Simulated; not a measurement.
# N2 on Au(111), bridge start, 2x2 cell: work function, bands and core levels

Aim: how the adsorbate changes the work function, the valence spectrum and the core levels in N2 on Au(111), bridge start, 2x2 cell.

Method: DFT, PBE, plane-wave PAW, scalar-relativistic; PAW set soft_1, in the first sound run; inputs show where later runs differ.

Report form: the programs' logs are mostly left out.

## Step 1: Starting point

The cell holds 4 atoms: 4 Au. Cell: a = 2.942 Å, b = 2.942 Å, c = 22.205 Å, α = 90.0°, β = 90.0°, γ = 60.0°. It derives from Au. Vacuum lies along c.

## Step 2: The clean face

The clean face is the reference for what the added atoms change.

The input, input.yaml:

```yaml
crystal:
  lattice:
    - [2.9415642097, 0.0, 0.0]
    - [1.4707821049, 2.5474693325, 0.0]
    - [0.0, 0.0, 22.2053313595]
  atoms:
    - { symbol: Au, position: [0.0, 0.0, 0.662243275] }
    - { symbol: Au, position: [0.666666667, 0.666666667, 0.554081092] }
    - { symbol: Au, position: [0.333333333, 0.333333333, 0.445918908] }
    - { symbol: Au, position: [0.0, 0.0, 0.337756725] }
kpoints:
  mp_grid: { grid: [18, 18, 1] }
scf:
  occupations: { method: fermi_dirac, width: 0.05 }
  n_extra_bands: 12
hamiltonian:
  xc: pbe
  pseudopotentials: { kind: paw, paw: { folder: soft_1 } }
output:
  forces: true
  write_potential: true
  volumetric_format: []
  dos:
    projected: true
    de: 0.05
    e_range: [-30, 12]
    method: { smearing: { sigma: 0.1, scheme: gaussian } }
efield:
  axis: 3
  dipole_correction: true
relax:
  f_tol: 0.03
  max_steps: 50
  constraints: [{ sites: [2, 3] }]
```

Launch:

```sh
dft run input.yaml --threads 8 --pin off --max-ram 40960MiB --backend cuda --events-out ev --progress --plain --runs-dir out
```

The job ended after 2.5 s (1 × NVIDIA GB200 with 8 threads of Arm Neoverse V2, shared host; peak memory 1.2 GiB).

The steps of the relaxation:

| step | energy less that of the first step (eV) | largest force component (eV/Å) |
| --- | --- | --- |
| 1 | 0.0000 | 0.1497 |
| 2 | 0.0010 | 0.1870 |
| 3 | -0.0017 | 0.0033 |

Relaxation step 2 was tried and not accepted.

Forces are held to the 6 operations that the run works with; a distortion that breaks them can't arise in this run.

The atoms that moved most (Å):

| atom | dx | dy | dz | length |
| --- | --- | --- | --- | --- |
| Au2 | 0.000 | 0.000 | -0.023 | 0.023 |

Final coordinates:

```xyz
4
Lattice="2.9416 0.0000 0.0000 1.4708 2.5475 0.0000 0.0000 0.0000 22.2053" Properties=species:S:1:pos:R:3
Au    0.0000    0.0000   14.7047
Au    2.9416    1.6983   12.2808
Au    1.4708    0.8492    9.9018
Au    0.0000    0.0000    7.5000
```

Numbers from this step:

| Property | Result |
| --- | --- |
| free energy | -52604.1690 eV |
| energy at zero smearing | -52604.1611 eV |
| smearing term TS | 0.01579 eV |
| Fermi energy | 5.218 eV |
| symmetry operations | 6 |
| zero of energy | Fermi level |
| share of occupied states in no projected shell | 0.0117 of the occupied states in the window |
| DOS at the Fermi level | 2.047 states/eV/cell |
| work function, upper face | 5.263 eV |
| work function, lower face | 5.250 eV |

The planar mean, electrostatic potential oscillates, so the rows of the table below give means over windows of 1 Å about each position, cut where the curve ends. Its maxima inside the range that stand out by 2 % of the span (Å: eV): 8.7: 1.02, 11.1: 0.831, 13.5: 1.18. Its minima: 7.5: -15.4, 9.9: -15.7, 12.3: -15.7, 14.7: -15.4.

From the Fermi level. Planar mean, electrostatic potential against z; means over each step:

| z (Å) | planar mean, electrostatic potential (eV) |
| --- | --- |
| 0 | 5.26 |
| 1 | 5.25 |
| 2 | 5.25 |
| 3 | 5.25 |
| 4 | 5.24 |
| 5 | 5.17 |
| 6 | 3.92 |
| 7 | -8.69 |
| 8 | -8.93 |
| 9 | -3.22 |
| 10 | -13.6 |
| 11 | -1.73 |
| 12 | -12.1 |
| 13 | -5.73 |
| 14 | -5.68 |
| 15 | -11.6 |
| 16 | 2.75 |
| 17 | 5.12 |
| 18 | 5.25 |
| 19 | 5.26 |
| 20 | 5.26 |
| 21 | 5.26 |
| 22 | 5.26 |

Recipe: projected DOS times atomic cross section and asymmetry factor (unpolarised light, 54.7° from the beam), occupied states only, Fermi edge at 77 K, a Lorentzian width of 0.1 eV growing by 0 eV per eV of binding energy, and a resolution of 0.3 eV. Each atom is damped by exp[−depth/(λ cos θ)], θ = 30° from the normal, λ from the universal curve. Curves are cut 10 eV under the photon energy, above any shell that the free atom's threshold puts out of reach, or at the lower edge of the window: 10.5 eV at 21.2 eV, 10.5 eV at 60 eV, 10.5 eV at 1486.7 eV and 10.5 eV at 8047.8 eV. Matrix elements of the solid and inelastic losses aren't modelled, nor non-dipole terms, which matter above 3 keV.

How the area divides among the shells (%):

| shell | 21.2 eV | 60 eV | 1486.7 eV | 8047.8 eV |
| --- | --- | --- | --- | --- |
| Au 6s | 0.3 | 0.1 | 1.3 | 4.0 |
| Au 5d | 99.6 | 99.9 | 98.7 | 95.9 |

At the Fermi level the DOS is 2.05 states/eV a cell.

## Step 3: Relaxing the atoms

System of this step: Au8N. The cell holds 18 atoms: 2 N and 16 Au. Cell: a = 5.883 Å, b = 5.883 Å, c = 24.775 Å, α = 90.0°, β = 90.0°, γ = 60.0°. It derives from Au. How the cell was made: adsorbate; added: N2; site: bridge; coverage 0.25 monolayer; cell: 2x2; on one face. Regions: ad, 2 atoms (2 N); L1, 4 atoms (4 Au); L2, 4 atoms (4 Au); L3, 4 atoms (4 Au); rest, 4 atoms (4 Au). Vacuum lies along c.

The cut or typed positions aren't at rest, and spectra shift with geometry, so the relaxation comes first. 8 atoms are held to stand for the bulk. A dipole correction cancels the field between unlike faces.

The input, input.yaml:

```yaml
crystal:
  lattice:
    - [5.8831284195, 0.0, 0.0]
    - [2.9415642097, 5.094938665, 0.0]
    - [0.0, 0.0, 24.7753313595]
  atoms:
    - { symbol: "N", position: [0.253164872, 0.0, 0.697279528] }
    - { symbol: "N", position: [0.250979697, 0.0, 0.652073271] }
    - { symbol: Au, position: [0.0, 0.0, 0.593547313] }
    - { symbol: Au, position: [0.5, 0.0, 0.593547313] }
    - { symbol: Au, position: [0.0, 0.5, 0.593547313] }
    - { symbol: Au, position: [0.5, 0.5, 0.593547313] }
    - { symbol: Au, position: [0.833333333, 0.333333333, 0.496605033] }
    - { symbol: Au, position: [0.333333333, 0.333333333, 0.496605033] }
    - { symbol: Au, position: [0.833333333, 0.833333333, 0.496605033] }
    - { symbol: Au, position: [0.333333333, 0.833333333, 0.496605033] }
    - { symbol: Au, position: [0.166666667, 0.166666667, 0.399662752] }
    - { symbol: Au, position: [0.666666667, 0.166666667, 0.399662752] }
    - { symbol: Au, position: [0.166666667, 0.666666667, 0.399662752] }
    - { symbol: Au, position: [0.666666667, 0.666666667, 0.399662752] }
    - { symbol: Au, position: [0.0, 0.0, 0.302720472] }
    - { symbol: Au, position: [0.5, 0.0, 0.302720472] }
    - { symbol: Au, position: [0.0, 0.5, 0.302720472] }
    - { symbol: Au, position: [0.5, 0.5, 0.302720472] }
kpoints:
  mp_grid: { grid: [6, 6, 1] }
scf:
  occupations: { method: fermi_dirac, width: 0.05 }
  n_extra_bands: 14
hamiltonian:
  xc: pbe
  pseudopotentials: { kind: paw, paw: { folder: soft_1 } }
output:
  forces: true
  write_potential: true
  volumetric_format: []
efield:
  axis: 3
  dipole_correction: true
relax:
  f_tol: 0.03
  max_steps: 45
  constraints: [{ sites: [10, 11, 12, 13, 14, 15, 16, 17] }]
```

The job ended after 30 s (1 × NVIDIA GB200 with 8 threads; peak memory 1.6 GiB; 2 min of CPU time).

Step by step (22 of 27):

| step | energy less that of the first step (eV) | largest force component (eV/Å) |
| --- | --- | --- |
| 1 | 0.0000 | 1.9026 |
| 2 | -0.5465 | 2.4373 |
| 3 | -0.8642 | 2.3021 |
| 5 | -1.4017 | 1.1235 |
| 6 | -1.5358 | 0.5510 |
| 7 | -1.6321 | 0.8169 |
| 8 | -1.7066 | 0.3803 |
| 10 | -1.7936 | 0.2165 |
| 11 | -1.8150 | 0.2100 |
| 12 | -1.7985 | 2.3708 |
| 13 | -1.8222 | 0.1435 |
| 15 | -1.8245 | 1.2833 |
| 16 | -1.8301 | 0.3565 |
| 17 | -1.8328 | 0.2799 |
| 18 | -1.8358 | 0.1828 |
| 20 | -1.8392 | 0.0129 |
| 21 | -1.8392 | 0.0124 |
| 22 | -1.8347 | 0.9365 |
| 23 | -1.8393 | 0.0362 |
| 25 | -1.8397 | 0.0992 |
| 26 | -1.8399 | 0.0244 |
| 27 | -1.8399 | 0.0245 |

Relaxation steps 12, 15, 22 were tried and not accepted.

The atoms that moved most (Å):

| atom | dx | dy | dz | length |
| --- | --- | --- | --- | --- |
| N2 | 0.005 | -0.417 | 2.717 | 2.749 |
| N1 | 0.007 | 0.459 | 2.264 | 2.310 |
| Au9 | 0.000 | 0.000 | -0.037 | 0.037 |
| Au8 | 0.000 | 0.000 | -0.037 | 0.037 |
| Au7 | 0.000 | 0.000 | -0.037 | 0.037 |
| Au10 | 0.000 | 0.000 | -0.037 | 0.037 |
| Au5 | 0.000 | 0.000 | -0.034 | 0.034 |
| Au4 | 0.000 | 0.000 | -0.034 | 0.034 |

This step gave:

```yaml
free_energy: -211184.6553 eV
energy_at_zero_smearing: -211184.6279 eV
smearing_term_ts: 0.05472 eV
fermi_energy: 4.535 eV
symmetry_operations: 1
work_function_upper_face: 5.113 eV
work_function_lower_face: 5.115 eV
```

The relaxation ends 102 meV an atom lower, with a largest force component of 0.024 eV/Å on the free atoms. For the work function, upper face, step 2 gave 5.26 eV; this run, with 18 atoms, gives 5.11 eV (-3 %).

## Step 4: Layer-resolved bands, DOS and potential

This is the main run. States are solved along the surface zone's path and weighed by where they lie along the normal, since photoemission sees the top layers. The cell holds 4 small cells, so the bands are unfolded.

The input, input.yaml:

```yaml
crystal:
  lattice:
    - [5.8831284195, 0.0, 0.0]
    - [2.9415642097, 5.094938665, 0.0]
    - [0.0, 0.0, 24.7753313595]
  atoms:
    - { symbol: "N", position: [0.2092507707, 0.0901572117, 0.7886750212] }
    - { symbol: "N", position: [0.2928188391, -0.081883327, 0.7617271532] }
    - { symbol: Au, position: [-3.4097e-05, 1.5931e-05, 0.5921734299] }
    - { symbol: Au, position: [0.5000347177, 1.55521e-05, 0.5921722123] }
    - { symbol: Au, position: [7.1865e-06, 0.5000005148, 0.5921605429] }
    - { symbol: Au, position: [0.5000160093, 0.4999826918, 0.5921834215] }
    - { symbol: Au, position: [0.833325002, 0.3333452483, 0.4950998565] }
    - { symbol: Au, position: [0.3333374291, 0.3333459684, 0.4950996147] }
    - { symbol: Au, position: [0.8333440772, 0.8333216152, 0.4950936292] }
    - { symbol: Au, position: [0.3333381438, 0.8333312242, 0.4951115952] }
    - { symbol: Au, position: [0.166666667, 0.166666667, 0.399662752] }
    - { symbol: Au, position: [0.666666667, 0.166666667, 0.399662752] }
    - { symbol: Au, position: [0.166666667, 0.666666667, 0.399662752] }
    - { symbol: Au, position: [0.666666667, 0.666666667, 0.399662752] }
    - { symbol: Au, position: [0.0, 0.0, 0.302720472] }
    - { symbol: Au, position: [0.5, 0.0, 0.302720472] }
    - { symbol: Au, position: [0.0, 0.5, 0.302720472] }
    - { symbol: Au, position: [0.5, 0.5, 0.302720472] }
kpoints:
  mp_grid: { grid: [6, 6, 1] }
scf:
  occupations: { method: fermi_dirac, width: 0.05 }
  n_extra_bands: 24
hamiltonian:
  xc: pbe
  pseudopotentials: { kind: paw, paw: { folder: soft_1 } }
output:
  forces: true
  write_potential: true
  volumetric_format: []
  dos:
    projected:
      site_lists:
        adsorbate: [0, 1]
        layer_1: [2, 3, 4, 5]
        layer_2: [6, 7, 8, 9]
        layer_3: [10, 11, 12, 13]
        other_layers: [14, 15, 16, 17]
    de: 0.05
    e_range: [-30, 12]
    method: { smearing: { sigma: 0.15, scheme: gaussian } }
  eigenstates:
    kpoints:
      - [0.33333333, -0.33333333, 0.0]
      - [0.25, -0.375, 0.0]
      - [0.16666667, -0.41666667, 0.0]
      - [0.08333333, -0.45833333, 0.0]
      - [0.0, 0.5, 0.0]
      - [-0.08333333, 0.45833333, 0.0]
      # [... 29 more points ...]
      - [0.25, 0.5, 0.0]
      - [0.29166667, -0.41666667, 0.0]
    e_range: [-8.0, 4.0]
    unfold:
      supercell_matrix: [[2, 0, 0], [0, 2, 0], [0, 0, 1]]
      layers:
        axis: 3
        edges: [0.14127, 0.423524, 0.423624, 0.574614, 0.574714, 0.950124]
efield:
  axis: 3
  dipole_correction: true
```

The job ended after 6.1 s (1 × NVIDIA GB200 with 8 threads; peak memory 3.7 GiB; 28 s of CPU time).

Numbers from this step:

- share of occupied states in no projected shell: 0.0121 of the occupied states in the window
- DOS at the Fermi level: 6.995 states/eV/cell
- work function, upper face: 5.112 eV

A(k,E), total over k along the path and E. Zero: Fermi level.

Ten even steps from '0' (0.0 eV⁻¹) to '9' (11.5 eV⁻¹), each cell a mean:
```
331010011000000001000111100233
101000000000000000000000001112
010000000000000000001010021210
001100000000000000010002222000
000010100010000000000011110000
001100000001110001000000100000
000100000100000010000001000000
000010000010000100001010000000
000011110001110000000100000000
001112001000000011001334310000
443334522233433321237866665444
222222464445444334576332344322
444333344544554545542111224434
334433446432222355543333321343
543454346899999986544211124445
233445543455665443322333321232
555555443100000122222222223655
444322331000000001332111234344
001222102200000122223444333200
000011121133223212223333321000
000000100100110010010000000000
000000010011011001000000000000
```
Columns: k along the path (Å⁻¹) from 0 to 3.37; rows upwards: E (eV) from -7.7 to 3.18.

A(k,E), top over k along the path and E. Zero: Fermi level.

Values in eV⁻¹, 12 rows by 16 columns, each cell a mean:
```
0.95 0.64 0.59 0.55 0.63 0.50 0.47 0.49 0.49 0.60 0.48 0.64 0.56 0.58 0.92 0.98
0.12 0.22 0.16 0.08 0.12 0.09 0.01 0.02 0.20 0.02 0.14 0.06 0.19 0.50 0.30 0.07
0.03 0.24 0.16 0.17 0.05 0.17 0.08 0.18 0.07 0.16 0.11 0.16 0.38 0.26 0.04 0.01
0.01 0.13 0.29 0.05 0.24 0.13 0.21 0.11 0.26 0.14 0.09 0.19 0.25 0.05 0.01 0.01
0.02 0.02 0.30 0.21 0.06 0.22 0.33 0.31 0.10 0.12 0.17 0.27 0.08 0.04 0.02 0.02
0.49 0.52 0.62 0.72 0.38 0.41 0.56 0.50 0.46 0.38 0.72 1.45 1.36 1.06 0.61 0.49
0.74 0.75 0.76 1.12 1.49 1.39 1.18 1.25 1.28 1.56 1.62 0.72 0.69 1.04 1.12 0.77
1.70 1.63 1.19 0.84 1.23 1.62 1.76 1.76 1.60 1.44 0.96 0.59 0.51 0.54 1.07 1.74
0.81 0.89 1.23 1.52 1.06 0.73 0.57 0.61 0.82 0.70 0.57 0.48 0.46 0.47 0.69 0.79
0.55 0.58 0.57 0.61 0.61 0.39 0.39 0.39 0.41 0.80 0.91 1.07 1.10 1.11 0.85 0.56
0.51 0.52 0.56 0.61 0.71 0.92 0.83 0.90 0.87 0.69 0.67 0.70 0.71 0.65 0.55 0.51
0.03 0.03 0.03 0.06 0.11 0.22 0.24 0.23 0.19 0.08 0.05 0.03 0.03 0.03 0.03 0.03
```
Columns: k along the path (Å⁻¹) from 0 to 3.37; rows upwards: E (eV) from -7.7 to 3.18.

A(k,E), middle over k along the path and E. Zero: Fermi level.

Ten even steps from '0' (0.0 eV⁻¹) to '9' (3.7 eV⁻¹), each cell a mean:
```
330000000000000000000000000113
201000000000000000000000001123
010000000000000000001010021310
001000000000000000010002223000
000000100010000000000002220000
001100000000010001000000100000
000100000000000010000001000000
000010000000000000001010000000
000010110000000000100100000000
001111001000000012101222211000
554345422334444432226877765555
122212343333333333465322233321
544333333456665534431111223245
112333456322222245433333331221
222222346998778986655422235432
333444334578987654432333332233
777666554100000123211111123667
886433431000000002332110124478
001343102200000122234444455310
000002010122122201123455420000
000000200100100010110000000000
000000021011011002100000000000
```
Columns: k along the path (Å⁻¹) from 0 to 3.37; rows upwards: E (eV) from -7.7 to 3.18.

A(k,E), bottom over k along the path and E. Zero: Fermi level.

Ten even steps from '_' (0.0 eV⁻¹) to '@' (5.5 eV⁻¹), each cell a mean:
```
::::__________________________________________________::::::
..__..______________________________________________......::
__..______________________________________________::..::..__
____..________________________________..______::::::::______
____________..______________________________........________
____....______________......______..____________..__________
______..__________..____________..____________..____________
________..__________..________..____________..______________
________......________......______________..________________
____......::____..______________....____..--====--..________
====------==++::..::----==------::..::--%%%%**++****++======
::::::::::::==**======++======----==++##**----::--====--::::
======--------====++====++====++==++++==::........::====--==
----====----====**==--::::::::--++++++==--------::::..--==--
++======++==--==++%%@@@@@@@@@@@@%%**====--::......::======++
::------==++++==--====++++++++==------::::::::--::::..::--::
++++++++++======::..____________..::::..............--++++++
------::::::::::..________________..::--::......::----::----
______..::....__..::__________..::....::------==----::..____
______________..__..::::..::::::__......::::::::::..________
____________..____..____....____..__________________________
____________________....__....____..________________________
```
Columns: k along the path (Å⁻¹) from 0 to 3.37; rows upwards: E (eV) from -7.7 to 3.18.

Peaks of A(k,E) at the labelled points: for each region the eleven nearest the zero at most, each over 6 % of that point's highest, less those above the energy where the solved bands run out; weight and spread sum the levels within three half widths or 0.3 eV, so near peaks share levels. Peaks of the spectral function, the first 40 of 127 rows:

| point | weight on | E (eV) | A (1/eV) | weight near the peak | rms spread of levels (eV) |
| --- | --- | --- | --- | --- | --- |
| K | total | -5 | 13.77 | 4.217 | 0.114 |
| K | total | -4.8 | 13.58 | 4 | 0.099 |
| K | total | -4.24 | 13.13 | 2 | 0.001 |
| K | total | -3.76 | 25.39 | 4 | 0.005 |
| K | total | -3.14 | 7.517 | 3 | 0.088 |
| K | total | -2.96 | 13.33 | 3 | 0.088 |
| K | total | -2.38 | 7.091 | 2 | 0.126 |
| K | total | -2.08 | 15.48 | 4 | 0.129 |
| K | total | 2.72 | 18.41 | 2.998 | 0.01 |
| K | total | 3.08 | 3.68 | 1.491 | 0.104 |
| K | top | -5.16 | 1.533 | 0.499 | 0.086 |
| K | top | -5 | 1.966 | 0.603 | 0.13 |
| K | top | -4.8 | 0.842 | 0.387 | 0.09 |
| K | top | -4.24 | 2.544 | 0.381 | 0.003 |
| K | top | -3.76 | 10.99 | 1.743 | 0.005 |
| K | top | -2.96 | 2.755 | 0.438 | 0.035 |
| K | top | -2.38 | 1.969 | 0.555 | 0.126 |
| K | top | -2.12 | 2.258 | 0.726 | 0.137 |
| K | top | 2.72 | 2.369 | 0.377 | 0.01 |
| K | top | 3.08 | 3.029 | 0.812 | 0.108 |
| K | middle | -5.52 | 8.689 | 1.676 | 0.027 |
| K | middle | -5 | 5.227 | 1.708 | 0.099 |
| K | middle | -4.8 | 6.326 | 1.708 | 0.099 |
| K | middle | -4.24 | 4.416 | 0.68 | 0.001 |
| K | middle | -3.76 | 1.769 | 0.262 | 0.005 |
| K | middle | -3.14 | 3.639 | 1.149 | 0.092 |
| K | middle | -2.96 | 4.274 | 1.149 | 0.092 |
| K | middle | -2.38 | 1.683 | 0.47 | 0.126 |
| K | middle | -2.06 | 6.572 | 1.19 | 0.024 |
| K | middle | 2.72 | 7.997 | 1.306 | 0.009 |
| K | bottom | -5.52 | 6.176 | 1.164 | 0.027 |
| K | bottom | -5 | 6.572 | 1.904 | 0.099 |
| K | bottom | -4.8 | 6.409 | 1.904 | 0.099 |
| K | bottom | -4.24 | 6.165 | 0.938 | 0.001 |
| K | bottom | -3.76 | 12.62 | 1.993 | 0.005 |
| K | bottom | -3.14 | 3.493 | 1.412 | 0.088 |
| K | bottom | -2.96 | 6.294 | 1.412 | 0.088 |
| K | bottom | -2.38 | 3.436 | 0.974 | 0.126 |
| K | bottom | -2.08 | 6.995 | 1.858 | 0.131 |
| K | bottom | 2.72 | 8.036 | 1.313 | 0.01 |

The DOS has structure finer than the step of the table below, so its rows give means over 1 eV, whole bins alone (the curve runs from -25.0 to 5.28 eV). Peaks (eV: height): total -6.5: 25.4, -5.7: 32.6, -4.0: 51.2, -2.0: 49.5; Au 5d -5.7: 28.1, -4.0: 49.1, -2.6: 39.5, -2.0: 48.2; Au 6s -6.1: 5.66, 0.5: 4.91, 2.3: 4.38, 3.5: 5.63; N 2p -8.4: 3.04, -6.5: 14.1, -5.1: 4.20, 3.1: 12.4; Au 6p* 1.6: 3.95, 2.9: 2.87, 3.9: 4.89, 4.7: 8.75.

* holds the states left over by the projection beside any projected weight of its own. The DOS by E, zero at the Fermi level; means over each step; values in states/eV/cell:

| E (eV) | total | Au 5d | Au 6s | N 2p | Au 6p* | N 2s |
| --- | --- | --- | --- | --- | --- | --- |
| -24 | 6.8e-4 | 0 | 0 | 2.1e-4 | 0 | 4.6e-4 |
| -23 | 2.00 | 0 | 4.4e-5 | 0.604 | 0 | 1.36 |
| -22 | 0 | 0 | 0 | 0 | 0 | 0 |
| -21 | 0 | 0 | 0 | 0 | 0 | 0 |
| -20 | 0 | 0 | 0 | 0 | 0 | 0 |
| -19 | 0 | 0 | 0 | 0 | 0 | 0 |
| -18 | 0 | 0 | 0 | 0 | 0 | 0 |
| -17 | 0 | 0 | 0 | 0 | 0 | 0 |
| -16 | 0 | 0 | 0 | 0 | 0 | 0 |
| -15 | 0 | 0 | 0 | 0 | 0 | 0 |
| -14 | 0 | 0 | 0 | 0 | 0 | 0 |
| -13 | 0 | 0 | 0 | 0 | 0 | 0 |
| -12 | 0 | 0 | 0 | 0 | 0 | 0 |
| -11 | 0 | 0 | 0 | 0 | 0 | 0 |
| -10 | 0 | 0 | 0 | 0 | 0 | 0 |
| -9 | 0.931 | 0.00181 | 0.386 | 0.227 | 0.00371 | 0.313 |
| -8 | 2.98 | 0.0695 | 1.43 | 0.613 | 0.0209 | 0.845 |
| -7 | 6.57 | 1.46 | 2.94 | 2.07 | 0.0986 | 5.4e-5 |
| -6 | 24.1 | 17.7 | 4.28 | 1.86 | 0.203 | 0.00342 |
| -5 | 28.7 | 25.2 | 1.25 | 1.28 | 0.370 | 0.633 |
| -4 | 42.1 | 40.0 | 1.63 | 9.8e-4 | 0.516 | 5.6e-4 |
| -3 | 36.9 | 35.4 | 1.18 | 7.8e-4 | 0.397 | 4.9e-4 |
| -2 | 33.7 | 32.5 | 1.06 | 5.4e-4 | 0.194 | 3.1e-4 |
| -1 | 5.75 | 3.11 | 2.30 | 6.4e-4 | 0.342 | 3.0e-4 |
| 0 | 5.45 | 1.63 | 2.77 | 0.00135 | 1.05 | 3.1e-4 |
| 1 | 4.56 | 0.842 | 2.30 | 0.00280 | 1.41 | 3.4e-4 |
| 2 | 5.80 | 0.673 | 2.71 | 0.0125 | 2.40 | 3.8e-4 |
| 3 | 8.14 | 0.307 | 2.02 | 3.81 | 2.01 | 6.7e-4 |
| 4 | 5.98 | 0.301 | 2.26 | 0.0362 | 3.37 | 8.2e-4 |

(Part 1 of 3 ends here.)

[Logs are printed without paths, hosts, clocks, repeated set-up lines and the standing remarks that a program may print on its own settings, such as how far it seeks lower states.]

[Hosts, paths, dates, database ids (printed as entryN), source tags and the programs' standing remarks are cut or masked in the printed files.]

[Maps of the electrostatic potential energy from the program leave out the sawtooth potential of an applied field or a dipole correction, so their vacuum need not be flat; work functions include it.]
